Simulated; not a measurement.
# Bi2Te2Se quintuple layer monolayer in a perpendicular field

What dipole does a perpendicular field induce in the Bi2Te2Se quintuple layer monolayer, and does the gap follow? A positive field points along +c.

Calculated with an electronic-structure code; plane-wave DFT, PBE-D3(BJ), built-in PAW (set soft_1); PAW set soft_1.

Most raw output is cut from this account.

### 1. The structure

The cell holds 5 atoms: 2 Te, 2 Bi and 1 Se. Cell: a = 4.350 Å, b = 4.350 Å, c = 45.400 Å, α = 90.0°, β = 90.0°, γ = 120.0°. Vacuum lies along c.

### 2. Relaxation

The starting cell is a guess, so the in-plane lattice and the atoms are relaxed first, with the slab cut off from its images along the normal.

Input file input.yaml:

```yaml
crystal:
  lattice:
    - [4.35, 0.0, 0.0]
    - [-2.175, 3.7672105065, 0.0]
    - [0.0, 0.0, 45.4000000022]
  atoms:
    - { symbol: Te, position: [0.3333333333, 0.6666666667, 0.4207048458] }
    - { symbol: Bi, position: [0.6666666667, 0.3333333333, 0.4570484581] }
    - { symbol: Se, position: [0.0, 0.0, 0.5] }
    - { symbol: Bi, position: [0.3333333333, 0.6666666667, 0.5429515419] }
    - { symbol: Te, position: [0.6666666667, 0.3333333333, 0.5792951542] }
  periodic: [true, true, false]
kpoints:
  mp_grid: { grid: [12, 12, 1] }
hamiltonian:
  xc: pbe
  dispersion: d3bj
  pseudopotentials: { kind: paw, paw: { folder: soft_1 } }
scf:
  occupations: { method: fermi_dirac, width: 0.05 }
  convergence: { dr2_threshold: 1.0e-09 }
relax:
  f_tol: 0.004
  max_steps: 90
  cell: {}
output:
  write_potential: true
  write_density: true
  volumetric_format: npy
```

The run is started by

```console
dft run input.yaml --threads 4 --pin off --max-ram 6144MiB --backend cpu --events-out ev --progress --plain --runs-dir out
```

Wall time 70 s (4 threads of Arm Neoverse V1, shared host); peak memory 1.4 GiB; 4.5 min of CPU time.

Relaxation path:

| step | energy less that of the first step (eV) | largest force component (eV/Å) | volume (Å³) |
| --- | --- | --- | --- |
| 1 | 0.0000 | 0.9973 | 743.99 |
| 2 | -0.0360 | 0.9369 | 728.70 |
| 3 | -0.1321 | 0.0324 | 728.33 |
| 4 | -0.1358 | 0.0132 | 721.86 |
| 5 | -0.1365 | 0.0006 | 717.83 |
| 6* | -0.1359 | 0.0006 | 717.83 |

Relaxation steps marked * repeat the geometry before them on a plane-wave basis chosen anew for their cell, so energy and pressure can jump there.

The run keeps the 12 symmetry operations that it works with, so distortions that break them were not tested.

| cell as run | before | after | change |
| --- | --- | --- | --- |
| a (Å) | 4.350 | 4.273 | -1.8 % |
| b (Å) | 4.350 | 4.273 | -1.8 % |

The atoms that moved most (Å, along periodic axes as changes of fractional coordinates times the final cell, across vacuum about the mean position):

| atom | dx | dy | dz | length |
| --- | --- | --- | --- | --- |
| Bi4 | 0.000 | 0.000 | -0.098 | 0.098 |
| Bi2 | 0.000 | 0.000 | 0.098 | 0.098 |
| Te1 | 0.000 | 0.000 | -0.032 | 0.032 |
| Te5 | 0.000 | 0.000 | 0.032 | 0.032 |

Final coordinates:

```xyz
5
Lattice="4.2728 0.0000 0.0000 -2.1364 3.7004 0.0000 0.0000 0.0000 45.4000" Properties=species:S:1:pos:R:3
Te    0.0000    2.4669   19.0676
Bi    2.1364    1.2335   20.8476
Se    0.0000    0.0000   22.7000
Bi    0.0000    2.4669   24.5524
Te    2.1364    1.2335   26.3324
```

The lattice constant a goes from 4.350 to 4.273 Å.

### 3. Atoms held, field 0

A sawtooth potential applies the field, turning back in the middle of the vacuum. With the dipole correction the typed value is the field outside the slab. The induced dipole is small, so the SCF threshold is tight.

The cell differs from the one that the last finished run ended in (c 45.400 → 25.265 Å).

Input file input.yaml:

```yaml
crystal:
  lattice:
    - [4.2728379808, 0.0, 0.0]
    - [-2.1364189904, 3.7003862376, 0.0]
    - [0.0, 0.0, 25.2647151615]
  atoms:
    - { symbol: Te, position: [0.3333333333, 0.6666666667, 0.3562280415] }
    - { symbol: Bi, position: [0.6666666667, 0.3333333333, 0.4266792122] }
    - { symbol: Se, position: [0.0, 0.0, 0.5] }
    - { symbol: Bi, position: [0.3333333333, 0.6666666667, 0.5733207878] }
    - { symbol: Te, position: [0.6666666667, 0.3333333333, 0.6437719585] }
kpoints:
  mp_grid: { grid: [12, 12, 1] }
  band_path:
    path: [[0, 0, 0], [0.5, 0, 0], [0.33333333, 0.33333333, 0], [0, 0, 0]]
    npoints: 16
hamiltonian:
  xc: pbe
  dispersion: d3bj
  pseudopotentials: { kind: paw, paw: { folder: soft_1 } }
scf:
  occupations: { method: fermi_dirac, width: 0.02585 }
  convergence: { dr2_threshold: 1.0e-10 }
efield:
  axis: 3
  dipole_correction: true
  ramp_position: 0.97
  ramp_width: 0.06
  amplitude: 0
output:
  dos: { projected: true, e_range: [-6, 5] }
  write_potential: true
  write_density: true
  volumetric_format: npy
  elf: true
```

Elapsed: 25 s, on 4 threads; peak memory 1.1 GiB.

Numbers from this step:

```
dipole along the normal            : -1.76e-6 e·Å
gap along the path                 : 0.9220 eV
smallest direct gap along the path : 1.244 eV
ionisation energy, upper face      : 5.378 eV
electron affinity, upper face      : 4.456 eV
gap, the smaller of path and mesh  : 0.9220 eV
```

Running mean over a fixed 2.7 Å (it still follows the layers) of the planar mean; the ramp of the sawtooth is left out. The electron's electrostatic potential energy less the Fermi level by z:

| z (Å) | electron's electrostatic potential energy less the Fermi level (eV) |
| --- | --- |
| 3.5 | 4.89 |
| 4.0 | 4.89 |
| 4.5 | 4.89 |
| 5.0 | 4.89 |
| 5.5 | 4.88 |
| 6.0 | 4.83 |
| 6.5 | 4.66 |
| 7.0 | 3.93 |
| 7.5 | 2.47 |
| 8.0 | 0.929 |
| 8.5 | -0.774 |
| 9.0 | -2.50 |
| 9.5 | -4.51 |
| 10.0 | -5.50 |
| 10.5 | -5.44 |
| 11.0 | -4.87 |
| 11.5 | -4.19 |
| 12.0 | -3.02 |
| 12.5 | -1.86 |
| 13.0 | -2.30 |
| 13.5 | -3.63 |
| 14.0 | -4.54 |
| 14.5 | -5.17 |
| 15.0 | -5.57 |
| 15.5 | -5.20 |
| 16.0 | -3.60 |
| 16.5 | -1.63 |
| 17.0 | 0.00523 |
| 17.5 | 1.68 |
| 18.0 | 3.18 |
| 18.5 | 4.39 |
| 19.0 | 4.77 |
| 19.5 | 4.86 |
| 20.0 | 4.88 |
| 20.5 | 4.89 |
| 21.0 | 4.89 |
| 21.5 | 4.89 |
| 22.0 | 4.89 |

The density of states has structure finer than the step of the table below, so its rows give means over 0.25 eV, whole bins alone (the curve runs from -6 to 2.41 eV). Peaks (eV: height): -3.680: 10.3, -2.280: 8.62, -1.560: 19.0, -1.290: 10.0, -1.200: 12.6, -0.840: 12.5, 1.990: 9.78.

Table of density of states by energy, zero at the Fermi level of the run, which the smearing sets inside the gap; means over each step:

| energy (eV) | density of states (states/eV a cell) |
| --- | --- |
| -5.25 | 0 |
| -5.00 | 1.48 |
| -4.75 | 2.37 |
| -4.50 | 1.42 |
| -4.25 | 1.93 |
| -4.00 | 2.44 |
| -3.75 | 4.15 |
| -3.50 | 3.82 |
| -3.25 | 4.90 |
| -3.00 | 3.87 |
| -2.75 | 4.19 |
| -2.50 | 5.50 |
| -2.25 | 5.02 |
| -2.00 | 2.88 |
| -1.75 | 2.80 |
| -1.50 | 5.91 |
| -1.25 | 8.05 |
| -1.00 | 4.86 |
| -0.75 | 5.29 |
| -0.50 | 1.82 |
| -0.25 | 0 |
| 0.00 | 0 |
| 0.25 | 0 |
| 0.50 | 0.0383 |
| 0.75 | 0.187 |
| 1.00 | 1.07 |
| 1.25 | 2.73 |
| 1.50 | 5.49 |
| 1.75 | 4.66 |
| 2.00 | 4.40 |
| 2.25 | 5.79 |

Projected DOS per atom over height of the atomic layer and energy from the Fermi level. Layers: Te Bi Se Bi Te from below.

Values in states/eV, 22 rows by 5 columns, each cell a mean:
```
0.92 1.41 0.17 1.41 0.92
0.83 1.25 0.10 1.25 0.83
0.91 1.41 0.19 1.41 0.91
0.32 0.51 0.11 0.51 0.32
0.03 0.05 0.01 0.05 0.03
0.00 0.00 0.00 0.00 0.00
0.00 0.00 0.00 0.00 0.00
0.35 0.07 0.29 0.07 0.35
1.55 0.29 1.50 0.29 1.55
1.86 0.32 1.88 0.32 1.86
1.44 0.28 1.30 0.28 1.44
0.90 0.46 0.26 0.46 0.90
1.34 0.86 0.76 0.86 1.34
1.00 0.73 0.86 0.73 1.00
0.76 0.75 1.09 0.75 0.76
0.85 0.90 1.21 0.90 0.85
0.37 0.59 0.98 0.59 0.37
0.19 0.39 0.63 0.39 0.19
0.22 0.44 0.65 0.44 0.22
0.12 0.24 0.35 0.24 0.12
0.00 0.00 0.00 0.00 0.00
0.00 0.00 0.00 0.00 0.00
```
Columns: height of the atomic layer (Å) from 9 to 16.3; rows upwards: energy from the Fermi level (eV) from -5.96 to 2.41.

The electronic bands at the labelled points (eV, zero at the Fermi level of the run, which the smearing sets inside the gap):

| point | band 36 | band 37 | band 38 | band 39 | band 40 | band 41 | band 42 | band 43 |
| --- | --- | --- | --- | --- | --- | --- | --- | --- |
| Γ | -1.12 | -0.89 | -0.83 | -0.83 | 0.44 | 1.29 | 1.29 | 2.01 |
| halfway | -1.78 | -1.52 | -0.97 | -0.60 | 0.97 | 1.88 | 2.29 | 2.58 |
| M | -2.27 | -1.57 | -1.19 | -1.17 | 1.17 | 1.92 | 1.99 | 2.90 |
| halfway | -2.53 | -1.53 | -1.30 | -0.85 | 1.70 | 1.74 | 2.25 | 3.18 |
| K | -2.71 | -1.81 | -0.97 | -0.97 | 1.38 | 2.44 | 2.44 | 3.28 |
| halfway | -1.90 | -1.33 | -0.83 | -0.76 | 1.56 | 1.70 | 2.06 | 2.74 |
| Γ | -1.12 | -0.89 | -0.83 | -0.83 | 0.44 | 1.29 | 1.29 | 2.01 |

Electrostatic potential energy in the ca plane at fractional y = 0.333, with atoms of Bi and Te within 0.2 Å of it. With pseudopotentials it is smooth inside the atoms' cores, unlike the true potential.

Ten even steps from '0' (-35 eV) to '9' (6 eV), each cell a mean:
```
99999999999999998876678999999988876789999999
99999999999999998620036899999998621137999999
99999999999999997300004899999998327614899999
99999999999999997200003799999997249933899999
99999999999999997300004899999998316515899999
99999999999999998631137899999998731148999999
99999999999999998876778999999888887789999999
99999999999999888998899999998888899999999999
99999999999998888999999988888778899999999999
99999999999998888999999988888778899999999999
99999999999999888988899999998888899999999999
```
Columns run along c (16.0 Å, from fractional 0.15 to 0.78 of the cell; values clipped at the 3rd and 97th percentile), rows up along a (4.3 Å). Atoms in or near the plane, at fractional coordinates: Bi at (0.43, 0.67), Te at (0.64, 0.67).

Valence density in the ca plane at fractional y = 0.333, with atoms of Bi and Te within 0.2 Å of it. It is the smooth field of the valence electrons, not physical close to the nuclei.

Ten steps, logarithmic in the rise over the least value, from '0' (0 e/Å³) to '9' (16 e/Å³), each cell a mean:
```
00000000000000000001111222211110001111222210
00000000000000000000112455421000000112345421
00000000000000000000013677642000000113588742
00000000000000000000014688742100000113699852
00000000000000000000013677642000000112578742
00000000000000000000112355421000000112344321
00000000000000000001111222211111001111222210
00000000000000000011111111111111111111111100
00000000000000000112221100011122112211100000
00000000000000000112211100011121112211100000
00000000000000000011111111111111111111111100
```
Columns run along c (16.0 Å, from fractional 0.07 to 0.71 of the cell), rows up along a (4.3 Å). Atoms in or near the plane, at fractional coordinates: Bi at (0.43, 0.67), Te at (0.64, 0.67).

ELF in the ca plane at fractional y = 0.333, with atoms of Bi and Te within 0.2 Å of it. It is the smooth field of the valence electrons, not physical close to the nuclei.

Values, 6 rows by 16 columns, each cell a mean:
```
0.00 0.00 0.00 0.05 0.23 0.37 0.36 0.39 0.26 0.19 0.14 0.47 0.52 0.67 0.47 0.07
0.00 0.00 0.00 0.00 0.03 0.14 0.32 0.24 0.33 0.04 0.11 0.47 0.13 0.49 0.66 0.15
0.00 0.00 0.00 0.01 0.05 0.17 0.33 0.29 0.31 0.05 0.11 0.49 0.21 0.54 0.64 0.13
0.00 0.00 0.01 0.09 0.35 0.47 0.37 0.34 0.28 0.27 0.17 0.42 0.58 0.65 0.36 0.05
0.00 0.00 0.02 0.23 0.63 0.63 0.42 0.14 0.50 0.52 0.29 0.28 0.24 0.16 0.04 0.00
0.00 0.00 0.02 0.20 0.59 0.63 0.41 0.17 0.45 0.48 0.27 0.30 0.36 0.29 0.08 0.01
```
Columns run along c (16.0 Å, from fractional 0.15 to 0.78 of the cell), rows up along a (4.3 Å). Atoms in or near the plane, at fractional coordinates: Bi at (0.43, 0.67), Te at (0.64, 0.67).

The gap is 0.92 eV, with the valence edge 5.38 eV and the conduction edge 4.46 eV under the upper vacuum level. Spin-orbit coupling, left out in this run, matters for the bands of elements this heavy.

### 4. Single point, field 0.1 V/Å

input.yaml, as its differences from that of step 3:

```diff
@@ -26,7 +26,6 @@
   dipole_correction: true
-  ramp_position: 0.97
-  ramp_width: 0.06
-  amplitude: 0
+  ramp_position: 0.9636
+  ramp_width: 0.0728
+  amplitude: 0.1
 output:
-  dos: { projected: true, e_range: [-6, 5] }
   write_potential: true
@@ -34,2 +33 @@
   volumetric_format: npy
-  elf: true
```

It took 24 s on 4 threads; peak memory 0.96 GiB.

The dipole is 0.0842 e·Å, and the gap 0.922 eV.

### 5. Single point, field -0.1 V/Å

input.yaml, as its differences from that of step 4:

```diff
@@ -28,3 +28,3 @@
   ramp_width: 0.0728
-  amplitude: 0.1
+  amplitude: -0.1
 output:
```

It took 24 s on 4 threads; peak memory 0.96 GiB.

The dipole is -0.0842 e·Å, and the gap 0.922 eV.

### 6. Response, atoms held

This step: plane-wave DFT, PBE-D3(BJ), built-in PAW (set soft_1); response to a field along the normal, atoms held; PAW set soft_1.

The dipoles give the slope, and the difference of two potentials shows where the field is screened.

Numbers from this step:

* equivalent conductor thickness p/(ε₀AE): 9.640 Å
* distance between the outer atoms: 7.265 Å

Dipole of the cell against applied field:

| applied field (V/Å) | dipole of the cell (e·Å) |
| --- | --- |
| -0.1000 | -0.0842 |
| 0.0000 | -1.8e-6 |
| 0.1000 | 0.0842 |

Local field over the applied field, running mean. From the potentials at -0.1 and 0.1 V/Å; running mean over 2.5 Å. Table of local field over applied field by z:

| z (Å) | local field over applied field |
| --- | --- |
| 5 | 0.993 |
| 6 | 0.949 |
| 7 | 0.756 |
| 8 | 0.415 |
| 9 | 0.110 |
| 10 | 0.0157 |
| 11 | 0.0262 |
| 12 | 0.0416 |
| 13 | 0.0413 |
| 14 | 0.0321 |
| 15 | 0.0145 |
| 16 | 0.0634 |
| 17 | 0.323 |
| 18 | 0.673 |
| 19 | 0.918 |
| 20 | 0.988 |
| 21 | 0.999 |

Electrons, planar mean, per unit field. The induced electron density by z:

z (Å), induced electron density (e/Å³ per V/Å) and a bar from the least value:
```
      4.5    0.00001 ###############
      5.0    0.00003 ###############
      5.5    0.00009 ################
      6.0    0.00025 ################
      6.5    0.00064 ##################
      7.0    0.00149 ######################
      7.5    0.00280 ############################
      8.0    0.00317 ##############################
      8.5    0.00154 ######################
      9.0    0.00096 ####################
      9.5    0.00036 #################
     10.0   -0.00006 ###############
     10.5   -0.00065 ############
     11.0   -0.00022 ##############
     11.5    0.00013 ################
     12.0    0.00016 ################
     12.5    0.00009 ################
     13.0   -0.00012 ###############
     13.5   -0.00019 ##############
     14.0   -0.00002 ###############
     14.5    0.00051 ##################
     15.0    0.00045 #################
     15.5   -0.00026 ##############
     16.0   -0.00048 #############
     16.5   -0.00125 #########
     17.0   -0.00227 #####
     17.5   -0.00327 
     18.0   -0.00217 #####
     18.5   -0.00102 ##########
     19.0   -0.00042 #############
     19.5   -0.00016 ##############
     20.0   -0.00006 ###############
     20.5   -0.00002 ###############
     21.0   -0.00001 ###############
```

The smaller of the gaps on the path and on the k-mesh, counted as 0 under 0.03 eV. The gap stays at 0.922 eV for applied field from -0.1 to 0.1 V/Å.

By hand: between -0.1 and 0.1 V/Å the dipole changes by 0.1685 e·Å, a slope of 0.8423 e·Å²/V. A perfect conductor of thickness t has p = ε₀AEt, so t = 180.95 × 0.8423 / 15.811 = 9.64 Å (e/ε₀ = 180.95 V·Å, A in Å²).

The induced dipole is that of a conductor 9.64 Å thick.

### 7. What came out

```json
{
 "gap without field": "0.922 eV",
 "ionisation energy, upper face": "5.38 eV",
 "electron affinity, upper face": "4.46 eV",
 "equivalent conductor thickness, atoms held": "9.64 Å"
}
```

**Reading.** The induced dipole equals that of a perfect conductor 9.64 Å thick, while the outer atoms lie 7.26 Å apart; an out-of-plane ε follows only once a thickness t is chosen, by 1 − 1/ε = 9.64 Å / t. The gap stays within 0.01 eV of 0.92 eV over the fields run, up to 0.1 V/Å in size. Semilocal functionals give gaps that are too small, and excitons are not included. Spin-orbit coupling is left out, which matters for the bands of elements this heavy.

[Logs are printed without paths, hosts, clocks, repeated set-up lines and the standing remarks that a program may print on its own settings, such as how far it seeks lower states.]

[Hosts, paths, dates, database ids (printed as entryN), source tags and the programs' standing remarks are cut or masked in the printed files.]

[Maps of the electrostatic potential energy from the program leave out the sawtooth potential of an applied field or a dipole correction, so their vacuum need not be flat; planar profiles and work functions include it.]
